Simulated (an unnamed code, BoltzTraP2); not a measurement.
## Strain and the band edges of BaCaSe2 (invented, alpha-NaFeO2 type)

Aim: how do the band edges of BaCaSe2 (invented, alpha-NaFeO2 type) move and split under small strains? The cell was relaxed beforehand at this level; its volume lies 4.6 % under that of the starting entry.

Calculated with the unnamed code; DFT PBEsol, scalar-relativistic, plane waves, PAW.

### 1. The structure

It takes space group R-3m (No. 166, trigonal). The conventional cell has a = 4.386 Å, b = 4.386 Å, c = 21.577 Å, α = 90.00°, β = 90.00°, γ = 120.00°. Nearest to Ca lie 6 Se at 3.00 Å. Ba has 6 Se at 3.22 Å nearest. Se has 3 Ca at 3.00 Å and 3 Ba at 3.22 Å nearest. Farther neighbours and most contacts between anions are not listed.

### 2. Tight relaxation

The runs that follow take small differences, which need a base closer to rest than an ordinary relaxation gives.

Input file input.yaml:

```yaml
crystal:
  lattice:
    - [2.1927994535, 1.2660131902, 7.1923026394]
    - [-2.1927994535, 1.2660131902, 7.1923026394]
    - [0.0, -2.5320268741, 7.1923025525]
  atoms:
    - { symbol: Ca, position: [1.0, 0.0, 0.0] }
    - { symbol: Ba, position: [0.5, 0.5, 0.5] }
    - { symbol: Se, position: [0.2587290376, 0.2587290376, 0.2587290376] }
    - { symbol: Se, position: [0.7412709624, 0.7412709624, 0.7412709624] }
kpoints:
  mp_grid: { grid: [9, 9, 9] }
hamiltonian:
  xc: pbesol
scf:
  occupations: { method: fixed }
output:
  forces: true
  stress: true
  eigenvalues: true
relax:
  adjacent_minimum: "off"
  f_tol: 0.001
  max_steps: 60
  cell: { stress_tol: 0.01 }
```

Started as:

```console
$ dft run input.yaml --threads 2 --pin off --max-ram 5120MiB --backend cpu --events-out ev --progress --plain --runs-dir out
```

Numbers of over 12 decimals in the logs are rounded to 6 here.

Log:

```text
[...]
cell:  # Å, volume = 119.7999 Å³
    - [2.192799, 1.266013, 7.192303]
    - [-2.192799, 1.266013, 7.192303]
    - [0.0, -2.532027, 7.192303]
  atoms:
    - { symbol: Ca, position: [1.0, 5.551115123125783e-17, -5.551115123125783e-17] }
    - { symbol: Ba, position: [0.5, 0.5, 0.5] }
    - { symbol: Se, position: [0.258729, 0.258729, 0.2587290376] }
    - { symbol: Se, position: [0.7412709624, 0.7412709624, 0.7412709624] }
[key lines of the parts left out:]
SCF converged after 6 iterations
Free energy (F): -18512.860894 eV
Fermi energy:    7.004137 eV
P = ⅓ Tr σ = 0.0011 GPa (0.011 kbar)
```

Elapsed: 19 s, on 2 threads of Intel Xeon Platinum 8259CL at 2.50GHz (Skylake/Cascade Lake), shared host; peak memory 0.64 GiB.

Little changed from the start: no atom moved by 0.005 Å and no cell edge by 0.1 %.

This step gave:

| Property | Result |
| --- | --- |
| free energy | -18512.8609 eV |
| pressure | 0.001088 GPa |
| energy per atom | -4628.2152 eV |
| volume per atom | 29.95 Å³ |
| VBM k | 0, 0, 0 |
| CBM k | 0.1111, -0.4444, -0.4444 |
| gap on the ground-state mesh | 1.737 eV |
| direct gap on the ground-state mesh | 2.283 eV |

### 3. Curvature at the band edges

The curvature is taken from levels at small steps around each extremum, in 13 directions and at two step lengths.

input.yaml, the sections that differ from step 2:

```yaml
scf:
  occupations: { method: gaussian, width: 0.01 }
  n_extra_bands: 10
output:
  eigenvalues: true
  eigenstates:
    kpoints:
      - [0.0, -0.5, -0.5]
      - [0.002791959, -0.502791959, -0.5]
      - [0.001611938, -0.498388062, -0.503223877]
      - [0.009157524, -0.490842476, -0.490842476]
      - [0.003114025, -0.500834401, -0.502279625]
      - [0.000834401, -0.503114025, -0.497720375]
      - [0.008449561, -0.495498866, -0.493524653]
      - [-0.004501134, -0.508449561, -0.506475347]
      [... 98 more points cut here ...]
checkpoint:
  read: start.run
  write: ck
  compress: false
  write_wavefunctions: false
  write_every: 100000
# crystal, kpoints, hamiltonian: as in step 2
# relax: removed
```

Log:

```text
Warning: checkpoint.read: basis.xc_grid differs: saved 2, current 1 (points along each axis for each point of the dense box; where the key is left out runs that use forces, runs that use the stress, dielectric runs by a finite field, finite-displacement phonons, runs of phonons.displacement_patterns under a GGA or a meta-GGA, phonons by method: dfpt, dielectric runs by the response, runs on support functions, runs on [...]
[...]
--- Band table (eV; the first three rows and the last of 85) ---
  k-point 0: bands = [... 22 lower, 5.7642, 6.9147, 6.9147, 7.0041, 9.9402, 10.4083, 10.5351, 10.5351, ... 6 higher]
  k-point 1: bands = [... 22 lower, 5.7817, 6.3944, 6.8061, 6.8430, 10.2873, 10.3595, 10.7682, 10.7987, ... 6 higher]
  k-point 2: bands = [... 22 lower, 5.7173, 5.8135, 6.5112, 6.5825, 10.0476, 10.8355, 11.2163, 11.4347, ... 6 higher]
  k-point 84: bands = [... 22 lower, 6.0766, 6.2409, 6.3672, 6.3854, 10.1403, 10.5898, 11.2244, 11.3061, ... 6 higher]
[key lines of the parts left out:]
SCF converged after 3 iterations
Free energy (F): -18512.860900 eV
Fermi energy:    7.872711 eV
```

Run time: 19 s. Hardware: 2 threads; peak memory 0.61 GiB.

Numbers from this step:

| Property | Result |
| --- | --- |
| gap | 1.701 eV |
| least direct gap at the extrema | 2.260 eV |

Principal masses from central differences at 0.008 and 0.03 1/Å; none where several bands meet, where no mass tensor could be fitted or where the gap at the point is too small for a parabola. Band extrema:

```csv
band,point,k1,k2,k3,valleys in the zone,degeneracy,E - E_VBM (eV),direct gap there (eV),m1 (m_e),m2 (m_e),m3 (m_e),DOS mass of one valley (m_e),conductivity mass (m_e),non-parabolicity (1/eV)
conduction,F,0,-0.5,-0.5,3,1,1.701,2.26,0.278,0.292,1.33,0.476,0.386,-
valence,Γ,0,0,0,1,1,0,2.936,0.225,0.634,0.634,0.449,0.395,-
```

The refined gap is 1.701 eV, 36 meV under the value on the ground-state mesh, which misses an extremum. Spin–orbit coupling is left out, and with these heavy atoms it can move the edges and change the masses.

### 4. Strained cell: uniform, +0.5 %

Uniform scaling of the cell gives the volume potentials and the stiffness against it.

The cell differs from the one that the last finished run ended in (a 7.625 → 7.663 Å, b 7.625 → 7.663 Å, c 7.625 → 7.663 Å).

Input file input.yaml:

```yaml
crystal:
  lattice:
    - [2.2037634508, 1.2723432561, 7.2282641526]
    - [-2.2037634508, 1.2723432561, 7.2282641526]
    - [0.0, -2.5446870085, 7.2282640653]
  atoms:
    - { symbol: Ca, position: [1.0, 0.0, 0.0] }
    - { symbol: Ba, position: [0.5, 0.5, 0.5] }
    - { symbol: Se, position: [0.2587290376, 0.2587290376, 0.2587290376] }
    - { symbol: Se, position: [0.7412709624, 0.7412709624, 0.7412709624] }
kpoints:
  mp_grid: { grid: [6, 6, 6] }
hamiltonian:
  xc: pbesol
scf:
  occupations: { method: gaussian, width: 0.01 }
  n_extra_bands: 7
output:
  forces: true
  stress: true
  eigenvalues: true
  eigenstates:
    kpoints: [[0.0, 0.5, 0.5], [0.5, 0.0, 0.5], [0.5, 0.5, 0.0], [0.0, 0.0, 0.0]]
  write_potential: true
  volumetric_format: npy
relax:
  adjacent_minimum: "off"
  f_tol: 0.002
  max_steps: 30
```

Log:

```text
[...]
--- Relaxed structure (4 steps of the walk, 4 accepted, 0 SCFs on fresh bases) ---
  F+E_penalty+E_count = -18512.85661703 eV   max|allowed force component| = 5.092e-5 eV/Å
  atoms:
    - { symbol: Ca, position: [1.0, -5.551115123125783e-17, 0.0] }
    - { symbol: Ba, position: [0.500000, 0.500000, 0.5] }
    - { symbol: Se, position: [0.258622, 0.258622, 0.258622] }
    - { symbol: Se, position: [0.741378, 0.741378, 0.741378] }
[key lines of the parts left out:]
SCF converged after 2 iterations
Free energy (F): -18512.856617 eV
Fermi energy:    7.703797 eV
P = ⅓ Tr σ = -0.6518 GPa (-6.518 kbar)
```

Wall time 15 s (2 threads); peak memory 0.52 GiB; 29 s of CPU time.

Hardly anything moved in the relaxation; the energy changed by under 0.2 meV an atom.

From the run's Fermi level; bands 1 to 26 are filled. Levels at the listed points:

```csv
k1,k2,k3,band 24 (eV),band 25 (eV),band 26 (eV),band 27 (eV),band 28 (eV),band 29 (eV)
0,0.5,0.5,-2.044,-1.552,-1.422,0.8687,3.832,3.939
0.5,0,0.5,-2.044,-1.552,-1.422,0.8687,3.832,3.939
0.5,0.5,0,-2.044,-1.552,-1.422,0.8687,3.832,3.939
0,0,0,-0.9541,-0.9541,-0.8687,2.009,2.54,2.669
```

The pressure is -0.65 GPa.

### 5. Strained cell: uniform, -0.5 %

The same strain reversed: the difference of the two runs gives the linear term.

The cell differs from the one that the last finished run ended in (a 7.663 → 7.587 Å, b 7.663 → 7.587 Å, c 7.663 → 7.587 Å).

input.yaml, as its differences from that of step 4:

```diff
@@ -2,5 +2,5 @@
   lattice:
-    - [2.2037634508, 1.2723432561, 7.2282641526]
-    - [-2.2037634508, 1.2723432561, 7.2282641526]
-    - [0.0, -2.5446870085, 7.2282640653]
+    - [2.1818354562, 1.2596831242, 7.1563411262]
+    - [-2.1818354562, 1.2596831242, 7.1563411262]
+    - [0.0, -2.5193667397, 7.1563410397]
   atoms:
```

Log:

```text
[...]
Crystal: 4 atoms, lattice volume = 118.012 Å³
Basis set: ecut = 420 eV, 2303 PW (Γ), FFT grids on a1−a2, a2, −a2+a3, exchange–correlation on 60×108×60 points (8 copies of the dense FFT grid, shifted against one another)
Bands: 33, of which v1, the nominal top of the filled ones, is band 26 counted from 1 (25 counted from 0)
Symmetry: 12 space group operations
[...]
--- Relaxed structure (4 steps of the walk, 4 accepted, 0 SCFs on fresh bases) ---
  F+E_penalty+E_count = -18512.85640479 eV   max|allowed force component| = 4.719e-5 eV/Å
  atoms:
    - { symbol: Ca, position: [1.0, 0.0, 0.0] }
    - { symbol: Ba, position: [0.5, 0.5, 0.5] }
    - { symbol: Se, position: [0.258841, 0.258841, 0.258841] }
    - { symbol: Se, position: [0.741159, 0.741159, 0.741159] }
[key lines of the parts left out:]
SCF converged after 2 iterations
Free energy (F): -18512.856405 eV
Fermi energy:    8.008902 eV
P = ⅓ Tr σ = 0.7067 GPa (7.067 kbar)
```

Wall time 15 s (2 threads); peak memory 0.53 GiB; 28 s of CPU time.

No atom moved by 0.005 Å in the relaxation.

From the run's Fermi level; bands 1 to 26 are filled. Levels at the listed points:

```csv
k1,k2,k3,band 24 (eV),band 25 (eV),band 26 (eV),band 27 (eV),band 28 (eV),band 29 (eV)
0,0.5,0.5,-2.072,-1.535,-1.394,0.8312,3.932,4.061
0.5,0,0.5,-2.072,-1.535,-1.394,0.8312,3.932,4.061
0.5,0.5,0,-2.072,-1.535,-1.394,0.8312,3.932,4.061
0,0,0,-0.9247,-0.9247,-0.8311,2.162,2.568,2.691
```

The pressure is 0.71 GPa.

### 6. Strained cell: along x, +0.5 %

A stretch along x gives the potentials and stresses for that axis.

The cell differs from the one that the last finished run ended in (a 7.587 → 7.628 Å, b 7.587 → 7.628 Å, c 7.587 → 7.625 Å).

input.yaml, as its differences from that of step 5:

```diff
@@ -2,5 +2,5 @@
   lattice:
-    - [2.1818354562, 1.2596831242, 7.1563411262]
-    - [-2.1818354562, 1.2596831242, 7.1563411262]
-    - [0.0, -2.5193667397, 7.1563410397]
+    - [2.2037634508, 1.2660131902, 7.1923026394]
+    - [-2.2037634508, 1.2660131902, 7.1923026394]
+    - [0.0, -2.5320268741, 7.1923025525]
   atoms:
```

Log:

```text
[...]
Crystal: 4 atoms, lattice volume = 120.399 Å³
Basis set: ecut = 420 eV, 2403 PW (Γ), FFT grids on a1−a2, a2, −a2+a3, exchange–correlation on 60×108×60 points (8 copies of the dense FFT grid, shifted against one another)
Bands: 33, of which v1, the nominal top of the filled ones, is band 26 counted from 1 (25 counted from 0)
Symmetry: 4 space group operations
[...]
--- Relaxed structure (3 steps of the walk, 3 accepted, 0 SCFs on fresh bases) ---
  F+E_penalty+E_count = -18512.85963709 eV   max|allowed force component| = 2.544e-4 eV/Å
  atoms:
    - { symbol: Ca, position: [1.0, 0.0, 0.0] }
    - { symbol: Ba, position: [0.5, 0.5, 0.5] }
    - { symbol: Se, position: [0.258479, 0.258479, 0.259154] }
    - { symbol: Se, position: [0.741521, 0.741521, 0.740846] }
[key lines of the parts left out:]
SCF converged after 3 iterations
Free energy (F): -18512.859637 eV
Fermi energy:    7.807550 eV
P = ⅓ Tr σ = -0.2162 GPa (-2.162 kbar)
```

The job ended after 21 s (2 threads; peak memory 0.6 GiB).

No atom moved by 0.005 Å in the relaxation.

From the run's Fermi level; bands 1 to 26 are filled. Levels at the listed points:

```csv
k1,k2,k3,band 24 (eV),band 25 (eV),band 26 (eV),band 27 (eV),band 28 (eV),band 29 (eV)
0,0.5,0.5,-2.052,-1.548,-1.413,0.8546,3.863,3.974
0.5,0,0.5,-2.052,-1.548,-1.413,0.8546,3.863,3.974
0.5,0.5,0,-2.073,-1.569,-1.411,0.8539,3.858,3.974
0,0,0,-0.9589,-0.9443,-0.8539,2.06,2.554,2.647
```

### 7. Strained cell: along x, -0.5 %

The opposite sign, so that central differences cancel the even orders.

The cell differs from the one that the last finished run ended in (γ 33.6 → 33.3°; other edges change by under 0.2 %).

input.yaml, as its differences from that of step 6:

```diff
@@ -2,4 +2,4 @@
   lattice:
-    - [2.2037634508, 1.2660131902, 7.1923026394]
-    - [-2.2037634508, 1.2660131902, 7.1923026394]
+    - [2.1818354562, 1.2660131902, 7.1923026394]
+    - [-2.1818354562, 1.2660131902, 7.1923026394]
     - [0.0, -2.5320268741, 7.1923025525]
```

Log:

```text
[...]
Crystal: 4 atoms, lattice volume = 119.201 Å³
Basis set: ecut = 420 eV, 2363 PW (Γ), FFT grids on a1−a2, a2, −a2+a3, exchange–correlation on 60×108×60 points (8 copies of the dense FFT grid, shifted against one another)
Bands: 33, of which v1, the nominal top of the filled ones, is band 26 counted from 1 (25 counted from 0)
Symmetry: 4 space group operations
[...]
--- Relaxed structure (3 steps of the walk, 3 accepted, 0 SCFs on fresh bases) ---
  F+E_penalty+E_count = -18512.85957294 eV   max|allowed force component| = 1.171e-4 eV/Å
  atoms:
    - { symbol: Ca, position: [1.0, 5.551115123125783e-17, 0.0] }
    - { symbol: Ba, position: [0.500000, 0.500000, 0.5] }
    - { symbol: Se, position: [0.258975, 0.258975, 0.258325] }
    - { symbol: Se, position: [0.741025, 0.741025, 0.741675] }
[key lines of the parts left out:]
SCF converged after 4 iterations
Free energy (F): -18512.859573 eV
Fermi energy:    7.902455 eV
P = ⅓ Tr σ = 0.2305 GPa (2.305 kbar)
```

Run time: 21 s. Hardware: 2 threads; peak memory 0.6 GiB; 42 s of CPU time.

No atom moved by 0.005 Å in the relaxation.

From the run's Fermi level; bands 1 to 26 are filled. Levels at the listed points:

```csv
k1,k2,k3,band 24 (eV),band 25 (eV),band 26 (eV),band 27 (eV),band 28 (eV),band 29 (eV)
0,0.5,0.5,-2.062,-1.54,-1.404,0.8463,3.9,4.025
0.5,0,0.5,-2.062,-1.54,-1.404,0.8463,3.9,4.025
0.5,0.5,0,-2.042,-1.518,-1.407,0.8469,3.905,4.026
0,0,0,-0.9351,-0.9197,-0.8462,2.109,2.554,2.673
```

(Continued in part 2 of 2.)

[Launcher and loader lines and one remark on files are left out of these logs.]

[Logs are printed without paths, hosts, clocks, repeated set-up lines and the standing remarks that a program may print on its own settings, such as how far it seeks lower states.]

[Hosts, paths, dates, database ids (printed as entryN), source tags and the programs' standing remarks are cut or masked in the printed files.]
